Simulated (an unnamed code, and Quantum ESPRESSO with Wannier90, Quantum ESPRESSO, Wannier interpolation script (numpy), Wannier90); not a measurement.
## 1T OsCl2 monolayer: Hall conductivities by two programs

Aim: run one cell of 1T OsCl2 monolayer through two programs and see how far the Hall conductivities agree, and at what cost.

Program: unnamed code, and Quantum ESPRESSO with Wannier90. Level of theory: PBE, plane waves, spinors with spin–orbit coupling; Wannier interpolation. Results are calculated unless marked as measured.

## Step 1: Set-up

The cell holds 3 atoms: 1 Os and 2 Cl. Its edges and angles: a = 3.375 Å, b = 3.375 Å, c = 15.840 Å, α = 90.0°, β = 90.0°, γ = 120.0°. own sheet built from covalent radii, 13 A of vacuum; start for a relaxation. Vacuum lies along c.

 

## Step 2: Coarse relaxation

The built sheet is only a guess, so atoms and in-plane cell are relaxed first, cheaply: no spin–orbit coupling and a coarse mesh. The height of the cell is held.

Contents of input.yaml:

```yaml
crystal:
  lattice:
    - [3.37512, 0.0, 0.0]
    - [-1.68756, 2.92294, 0.0]
    - [0.0, 0.0, 15.84]
  atoms:
    - { symbol: Os, position: [0.0, 0.0, 0.5], spin: 2.0 }
    - { symbol: Cl, position: [0.33333333, 0.66666667, 0.58961115] }
    - { symbol: Cl, position: [0.66666667, 0.33333333, 0.41038885] }
magnetization:
  spin_polarized: true
kpoints:
  mp_grid: { grid: [6, 6, 1] }
scf:
  occupations: { method: fermi_dirac, width: 0.05 }
  max_iter: 100
hamiltonian:
  xc: pbe
relax:
  adjacent_minimum: "off"
  f_tol: 0.05
  max_steps: 40
  cell: { fix: [c, alpha, beta] }
```

Run with:

```console
> dft run input.yaml --threads 4 --pin off --max-ram 10240MiB --backend cpu --events-out ev --progress --plain --runs-dir out
```

Numbers of over 12 decimals in the logs are rounded to 6 here.

The program printed:

```text
Engine: dft, aarch64-unknown-linux-gnu
Pseudopotentials: kind: paw
Pseudopotential: Os, paw, valence charge 16, recommended cutoff 420 eV (normal), Os.paw
Pseudopotential: Cl, paw, valence charge 7, recommended cutoff 420 eV (normal), Cl.paw
Functional definition: PBE
  parameter kappa = 0.804
  parameter beta = 0.066725
[...]
F+E_penalty+E_count = -13542.98722087 eV   max|allowed force component| = 4.975e-3 eV/Å   (the final SCF, on the basis selected at the relaxed cell)
  cell:  # Å, volume = 182.9127 Å³
    - [3.651564, 0.0, 0]
    - [-1.825782, 3.162348, 0]
    - [0, 0, 15.84]
  atoms:
    - { symbol: Os, position: [0, 0, 0.5] }
    - { symbol: Cl, position: [0.333333, 0.666667, 0.573525] }
    - { symbol: Cl, position: [0.666667, 0.333333, 0.426475] }
[key lines of the parts left out:]
SCF converged after 11 iterations
Magnetization: 0.0000 μB (15.0000 up, 15.0000 down)
Free energy (F): -13542.987221 eV
Fermi energy:    0.918929 eV
P = ⅓ Tr σ = 0.0166 GPa (0.166 kbar)
```

Elapsed: 6.7 s, on 4 threads of Arm Neoverse V1, shared host; peak memory 0.45 GiB; 24 s of CPU time.

Step by step:

```
step  energy less that of the first step (eV)  largest force component (eV/Å)  pressure (GPa)  volume (Å³)
   1                                   0.0000                          0.7627            1.52       156.27
   2                                  -0.4249                          0.4540            0.55       171.79
   3                                  -0.4968                          0.3926            0.11       187.07
   4                                  -0.5209                          0.0558           -0.08       182.72
   5                                  -0.5212                          0.0054           -0.02       182.91
  6*                                  -0.5244                          0.0050            0.02       182.91
```

Relaxation steps marked * repeat the geometry before them on a plane-wave basis chosen anew for their cell, so energy and pressure can jump there.

Forces are held to the 12 operations that the run works with; a distortion that breaks them can't arise in this run.

```
cell as run  before  after  change
      a (Å)   3.375  3.652  +8.2 %
      b (Å)   3.375  3.652  +8.2 %
```

The atoms that moved most (Å, along periodic axes as changes of fractional coordinates times the final cell, across vacuum about the mean position):

```
atom     dx     dy      dz  length
 Cl3  0.000  0.000   0.255   0.255
 Cl2  0.000  0.000  -0.255   0.255
```

Final coordinates:

```
Os Cl
1.0
     3.65156    0.00000    0.00000
    -1.82578    3.16235    0.00000
     0.00000    0.00000   15.84000
Os Cl
1 2
Direct
  0.00000 0.00000 0.50000
  0.33333 0.66667 0.57353
  0.66667 0.33333 0.42647
```

## Step 3: Relaxation

A finer mesh and a tighter force limit carry the relaxation on; a new start also renews the basis for the changed cell.

input.yaml, the sections that differ from step 2:

```yaml
crystal:
  lattice:
    - [3.6515644682, 0.0, 0.0]
    - [-1.8257822341, 3.162347593, 0.0]
    - [0.0, 0.0, 15.84]
  atoms:
    - { symbol: Os, position: [0.0, 0.0, 0.5], spin: 2.0 }
    - { symbol: Cl, position: [0.3333333333, 0.6666666667, 0.5735253881] }
    - { symbol: Cl, position: [0.6666666667, 0.3333333333, 0.4264746119] }
kpoints:
  mp_grid: { grid: [8, 8, 1] }
relax:
  adjacent_minimum: "off"
  f_tol: 0.01
  max_steps: 60
  cell: { fix: [c, alpha, beta] }
# magnetization, scf, hamiltonian: as in step 2
```

The program printed:

```text
[...]
Crystal: 3 atoms, lattice volume = 182.913 Å³
Basis set: ecut = 420 eV, 3497 PW (Γ), exchange–correlation on 50×50×216 points (8 copies of the dense FFT grid, shifted against one another)
Bands: 20, of which v1, the nominal top of the filled ones, is band 15 counted from 1 (14 counted from 0)
Symmetry: 12 space group operations
[...]
P = ⅓ Tr σ = 0.0155 GPa (0.155 kbar)
--- Relaxed structure (1 steps of the walk, 1 accepted, 1 SCFs on fresh bases) ---
[...]
cell:  # Å, volume = 182.9127 Å³
    - [3.651564, 0.0, 0.0]
    - [-1.825782, 3.162348, 0.0]
    - [0.0, 0.0, 15.84]
  atoms:
    - { symbol: Os, position: [0.0, 0.0, 0.5] }
    - { symbol: Cl, position: [0.333333, 0.666667, 0.5735253881] }
    - { symbol: Cl, position: [0.666667, 0.333333, 0.4264746119] }
[key lines of the parts left out:]
SCF converged after 5 iterations
Magnetization: 0.0000 μB (15.0000 up, 15.0000 down)
Free energy (F): -13542.987364 eV
Fermi energy:    0.879542 eV
```

Run time: 3 s. Hardware: 4 threads; peak memory 0.47 GiB.

Little changed from the start: no atom moved by 0.005 Å and no cell edge by 0.1 %.

The relaxations use PAW potentials, the runs below norm-conserving ones.

## Step 4: Self-consistent run, the unnamed code

Without spin–orbit coupling the anomalous Hall conductivity of a collinear magnet vanishes, so the run uses two-component states. It also sets the energy scale for the windows of the Wannier step. With the coupling on, the direction of the moments lowers the symmetry and decides which components may be finite. A path through the zone is solved too, as a test for the model.

Starting order: parallel moments, majority spin along (0.00, 0.00, 1.00).

Contents of input.yaml:

```yaml
crystal:
  lattice:
    - [3.6515644682, 0.0, 0.0]
    - [-1.8257822341, 3.162347593, 0.0]
    - [0.0, 0.0, 15.84]
  atoms:
    - { symbol: Os, position: [0.0, 0.0, 0.5], spin: 2.0, spin_axis: [0.0, 0.0, 1.0] }
    - { symbol: Cl, position: [0.3333333333, 0.6666666667, 0.5735253881] }
    - { symbol: Cl, position: [0.6666666667, 0.3333333333, 0.4264746119] }
kpoints:
  mp_grid: { grid: [7, 7, 1] }
  band_path:
    path:
      - [0.0, 0.0, 0.0]
      - [0.5, 0.0, 0.0]
      - [0.3333333333, 0.3333333333, 0.0]
      - [0.0, 0.0, 0.0]
    npoints: 15
scf:
  occupations: { method: fermi_dirac, width: 0.05 }
  n_extra_bands: 8
  max_iter: 120
hamiltonian:
  xc: pbe
  pseudopotentials: { kind: nc_fr }
magnetization:
  noncollinear: true
  spin_orbit: true
basis:
  ecutwfc: 810.0
output:
  write_bands: true
  eigenvalues: true
checkpoint:
  write: ck
```

The program printed:

```text
Warning: basis.ecutwfc = 810 eV is below the records' recommended 1006.821291 eV, and the density's cutoff is lower with it unless basis.ecutrho_ratio is high enough to keep the records' density cutoff: compare with a run at a higher cutoff
[...]
Crystal: 3 atoms, lattice volume = 182.913 Å³
Basis set: ecut = 810 eV, 9655 PW (Γ)
[...]
k-point 0: bands = [... 26 lower, -1.2776, -1.2776, 0.0406, 0.0406, 2.3503, 2.3503, 2.6242, 2.6242, ... 4 higher]
  k-point 1: bands = [... 26 lower, -0.9540, -0.9540, 0.2269, 0.2269, 1.8359, 1.8359, 2.3305, 2.3305, ... 4 higher]
  k-point 2: bands = [... 26 lower, -0.5137, -0.5137, 0.2383, 0.2383, 1.6867, 1.6867, 2.1972, 2.1972, ... 4 higher]
  k-point 7: bands = [... 26 lower, -0.4518, -0.4518, 0.1205, 0.1205, 1.9361, 1.9361, 2.2324, 2.2324, ... 4 higher]
[key lines of the parts left out:]
SCF converged after 16 iterations
Magnetization: |M| = 0.0000 μB,  M = (-0.0000, +0.0000, +0.0000) μB
Free energy (F): -3650.425223 eV
Fermi energy:    0.979227 eV
```

It took 59 s on 4 threads; peak memory 1.6 GiB; 3.8 min of CPU time.

This step gave:

```yaml
fermi_energy: 0.9792 eV
gap_the_smaller_of_mesh_and_path: 1.32 eV
magnetization: 0 μB
```

The moments are lost.

The cutoff lies under the one recommended for these potentials, to save time; total energies need not be converged at it.

## Step 5: Topological invariants

The run restarts from the converged density, follows the filled states over planes of the zone, and reads parities where the symmetry of the state allows it.

input.yaml, the sections that differ from step 4:

```yaml
kpoints:
  mp_grid: { grid: [7, 7, 1] }
checkpoint:
  read: ck
output:
  topological_invariants: true
# crystal, scf, hamiltonian, magnetization, basis: as in step 4
```

The program printed:

```text
[...]
Crystal: 3 atoms, lattice volume = 182.913 Å³
Basis set: ecut = 810 eV, 9655 PW (Γ)
Bands: 38, of which v1, the nominal top of the filled ones, is band 30 counted from 1 (29 counted from 0)
Symmetry: 6 space group operations + 6 with time reversal
[...]
k-points: 8 of 49 (time reversal used)
[...]
the run has no time-reversal symmetry; each plane has a Chern number C
  bands 30 and 31 are separated throughout the plane, as estimated from the states at the SCF's k-points
  smallest direct gap kept (no minimum is searched for): 1.3247 eV, known to 1.3e-3 eV, at k = (0.2395, 0.7605, 0.0000) in reciprocal vectors
  plane       C
  k3 = 0      0
[key lines of the parts left out:]
Converged-ψ floor refinement (derivative, response, wavefunction or occupation consumer): ⟨swp⟩=9.5  Hψ=1459  notcnv=0
SCF converged after 3 iterations
Magnetization: |M| = 0.0000 μB,  M = (-0.0000, +0.0000, +0.0000) μB
Free energy (F): -3650.425223 eV
Fermi energy:    0.979185 eV
```

It took 34 s on 4 threads; peak memory 1.5 GiB.

Planes of the zone:

```
normal   place          result
    b3  centre  Chern number 0
```

All planes carry Chern number 0, so the filled bands give no quantised Hall current.

## Step 6: Wannier functions

Hall sums need up to millions of k-points, far too many to solve directly. Wannier functions carry the Hamiltonian from a coarse mesh to any point. States in the frozen window are kept exactly on the mesh, and the wide outer window gives the s and p orbitals states to project on.

Trial orbitals: Os 6s, Os 5d, Cl 3s and Cl 3p (28 spinor functions). The windows are counted from 0.95 eV, midway between the highest filled and the lowest empty state of the run before: outer to 10.0 eV above it, frozen to 2.0 eV.

input.yaml, as its differences from that of step 5:

```diff
@@ -25,3 +25,12 @@
   read: ck
+  post_process_only: true
 output:
-  topological_invariants: true
+  wannier:
+    kmesh: [4, 4, 1]
+    projections:
+      - { species: Os, l: s, shell: 6 }
+      - { species: Os, l: d, shell: 5 }
+      - { species: Cl, l: s, shell: 3 }
+      - { species: Cl, l: p, shell: 3 }
+    seedname: w
+    disentanglement: { window: [-18.1, 10.95], frozen_window: [-18.1, 2.99] }
```

The program printed:

```text
[...]
Crystal: 3 atoms, lattice volume = 182.913 Å³
Basis set: ecut = 810 eV, 9655 PW (Γ)
Bands: 38, of which v1, the nominal top of the filled ones, is band 30 counted from 1 (29 counted from 0)
Symmetry: 6 space group operations + 6 with time reversal
[...]
k-points: 8 of 49 (time reversal used)
Projection manifold: j_resolved (fully-relativistic pseudo-atomic orbitals)
[...]
--- Band table (eV; the first three rows and the last of 8) ---
  k-point 0: bands = [... 26 lower, -1.2776, -1.2776, 0.0406, 0.0406, 2.3503, 2.3503, 2.6242, 2.6242, ... 4 higher]
  k-point 1: bands = [... 26 lower, -0.9540, -0.9540, 0.2269, 0.2269, 1.8359, 1.8359, 2.3305, 2.3305, ... 4 higher]
  k-point 2: bands = [... 26 lower, -0.5137, -0.5137, 0.2383, 0.2383, 1.6867, 1.6867, 2.1972, 2.1972, ... 4 higher]
  k-point 7: bands = [... 26 lower, -0.4518, -0.4518, 0.1205, 0.1205, 1.9361, 1.9361, 2.2324, 2.2324, ... 4 higher]
[key lines of the parts left out:]
Magnetization: |M| = 0.0000 μB,  M = (+0.0000, +0.0000, +0.0000) μB
Free energy (F): -3650.425223 eV
Fermi energy:    0.979227 eV
```

It took 39 s on 4 threads; peak memory 1.3 GiB; 2.5 min of CPU time.

The run warns that some states missed the solver's threshold; the test on the path below shows whether that reached the model.

The run wrote the overlaps, projections and energies for the next step.

## Step 7: Sums over the zone

Now the model is summed over the zone. Several meshes show the convergence; the finer ones use the symmetry of the state to skip equivalent points.

A script picks the subspace from the projections, lowers the spread by a short descent, and takes spin and orbital operators from the orthonormalised projections. Pairs of states closer than 0.02 eV are damped in the spin and orbital sums (the key broadening serves the optics alone). Meshes are rounded to multiples of the Wannier mesh, and the results are averaged over the point group, which imposes its zeros and equalities. The tops of the windows are set anew from the energies on the Wannier mesh. The cell holds 15.8 Å along the normal, vacuum included. Logs give S/cm of that cell; tables and results give the sheet's conductance, and components with a current or field along the normal have no meaning. The axis is that of the majority spin, which the programs print as a positive magnetization.

Contents of berry.in:

```
seed = w
model = projections
fermi_energy = 0.95324
temperature = 100
threads = 4
meshes = 52 52 1  112 112 1  164 164 1
reduce_mesh = true
outer_window = -18.1 10.69
frozen_window = -18.1 3.24
subspace_iterations = 15
spread_steps = 150
start = atomic
broadening = 0.05
bands_file = bands.tsv
path = 0 0 0  0.5 -0 0  0.33333333 0.33333333 0  0 0 0
check_window = 2.16
```

Run with:

```console
> python berry.py berry.in
```

The program printed:

```text
Wannier interpolation of Berry-phase quantities

 bands 60, functions 28, k-points 16 (4 4 1), neighbours 8
 states in the outer window: 44 to 50; frozen: 26 to 26
 subspace: Omega_I = 30.0056 A^2 after 15 iterations; least singular value of the projections 4.47e-01; spread descent 150 steps; share on the trial orbitals 0.9888
 total spread 34.7115 A^2
   n      centre (A)                     spread (A^2)
   1   -0.0001    0.0000    7.9200     2.5851
   2   -0.0002    0.0000    7.9200     2.5853
   3   -0.0002    0.0000    7.9200     1.4313
   4   -0.0004    0.0000    7.9200     1.4313
   5    0.0002    0.0000    7.9200     1.3073
   6    0.0003    0.0000    7.9200     1.3074
[...]
sums are averaged over 24 operations of the point group (12 with time reversal)

 bands on the path within 2.16 eV of the Fermi level: miss against the run's own, r.m.s. 17.4 meV, largest 95 meV (860 levels)
 model ready after 2 s

 anomalous Hall conductivity at the Fermi level (S/cm)
   mesh            T = 0: yz          zx          xy    |  T: yz          zx          xy       seconds   points summed
   52   52    1          0.0         0.0         0.0  |         0.0         0.0         0.0       1.2      2704
  112  112    1          0.0         0.0         0.0  |         0.0         0.0         0.0       0.6      1280
  164  164    1          0.0         0.0         0.0  |         0.0         0.0         0.0       1.1      2576
 mesh 52 52 1: spin Hall z:xy x:yz y:zx     -11.4     -11.3     -11.6; orbital     -26.7     -35.5     -30.5; Nernst   0.000   0.000   0.000
 mesh 112 112 1: spin Hall z:xy x:yz y:zx     -11.4     -11.3     -11.6; orbital     -26.6     -35.5     -30.5; Nernst   0.000   0.000   0.000
 mesh 164 164 1: spin Hall z:xy x:yz y:zx     -11.4     -11.3     -11.6; orbital     -26.6     -35.5     -30.5; Nernst   0.000   0.000   0.000
 largest part removed by the averaging on the shifted mesh 52 52 1 (noise of model and mesh): ahc 0, shc 0, ohc 4

 at the Fermi level, T = 100 K: states below 22.000, density of states 0.000 /eV a cell
[...]
plasma energies xx yy zz (eV):    0.000    0.000    0.000
[...]
spin Hall conductivity ((hbar/e) S/cm); rows current, columns field
   x         0.5        0.0        0.0
             0.0       -0.5      -11.3
             0.0       11.6        0.0
   y         0.0       -0.5       11.3
            -0.5        0.0        0.0
           -11.6        0.0        0.0
   z         0.0      -11.4        0.0
            11.4        0.0        0.0
             0.0        0.0        0.0
 orbital (atom-centred) Hall conductivity ((hbar/e) S/cm); rows current, columns field
   x        33.2        0.0        0.0
             0.0      -33.2      -35.5
             0.0       30.5        0.0
   y         0.0      -33.2       35.5
           -33.2        0.0        0.0
           -30.5        0.0        0.0
   z         0.0      -26.6        0.0
            26.6        0.0        0.0
             0.0        0.0        0.0
[...]
done after 5 s
```

Elapsed: 5.7 s, on 4 threads; peak memory 0.1 GiB; 14 s of CPU time.

The model follows the run's bands within 2.16 eV of the Fermi energy to 17 meV r.m.s. and 95 meV at worst, inside the 50 and 400 meV that were set as limits.

On the meshes from coarse to fine the spin Hall component z:xy at 100 K reads -0.047, -0.047 and -0.047 (hbar/e) e²/h. The value is small.

T = 100 K, mesh [164, 164, 1]. Spin Hall conductivity, z:xy against shift of the Fermi energy, zero at the neutral filling:

```
shift of the Fermi energy (eV)  spin Hall conductivity, z:xy ((hbar/e) e²/h)
                         -1.50                                        -0.283
                         -1.40                                        -0.687
                         -1.35                                        -0.695
                         -1.25                                        -0.684
                         -1.20                                        -0.684
                         -1.10                                        -0.683
                         -1.00                                        -0.642
                         -0.95                                        -0.583
                         -0.85                                        -0.296
                         -0.75                                        -0.183
                         -0.70                                        -0.125
                         -0.60                                        -0.047
                         -0.55                                        -0.047
                         -0.45                                        -0.047
                         -0.35                                        -0.047
                         -0.30                                        -0.047
                         -0.20                                        -0.047
                         -0.10                                        -0.047
                         -0.05                                        -0.047
                          0.00                                        -0.047
                          0.05                                        -0.047
                          0.10                                        -0.047
                          0.20                                        -0.047
                          0.30                                        -0.047
                          0.35                                        -0.047
                          0.45                                        -0.047
                          0.55                                        -0.047
                          0.60                                        -0.047
                          0.70                                        -0.056
                          0.75                                        -0.061
                          0.85                                         0.257
                          0.95                                         0.749
                          1.00                                          0.57
                          1.10                                        -0.243
                          1.20                                        -0.162
                          1.25                                        -0.024
                          1.35                                         0.032
                          1.40                                             0
                          1.50                                        -0.062
```

(Continued in part 2 of 2.)

[Logs and program files are shortened in this print: banners, set-up blocks, solver, clock and traceback lines can be left out without a mark of their own.]

[Logs are printed without paths, hosts, clocks, repeated set-up lines and the standing remarks that a program may print on its own settings, such as how far it seeks lower states.]

[Hosts, paths, dates, database ids (printed as entryN), source tags and the programs' standing remarks are cut or masked in the printed files.]

[Where a cell is said to come from a database of computed structures, the database is the Materials Project.]

[Lattice constants of own cells that a recipe calls measured were typed without a cited source.]

[This study's Quantum ESPRESSO runs used version 7.5.]
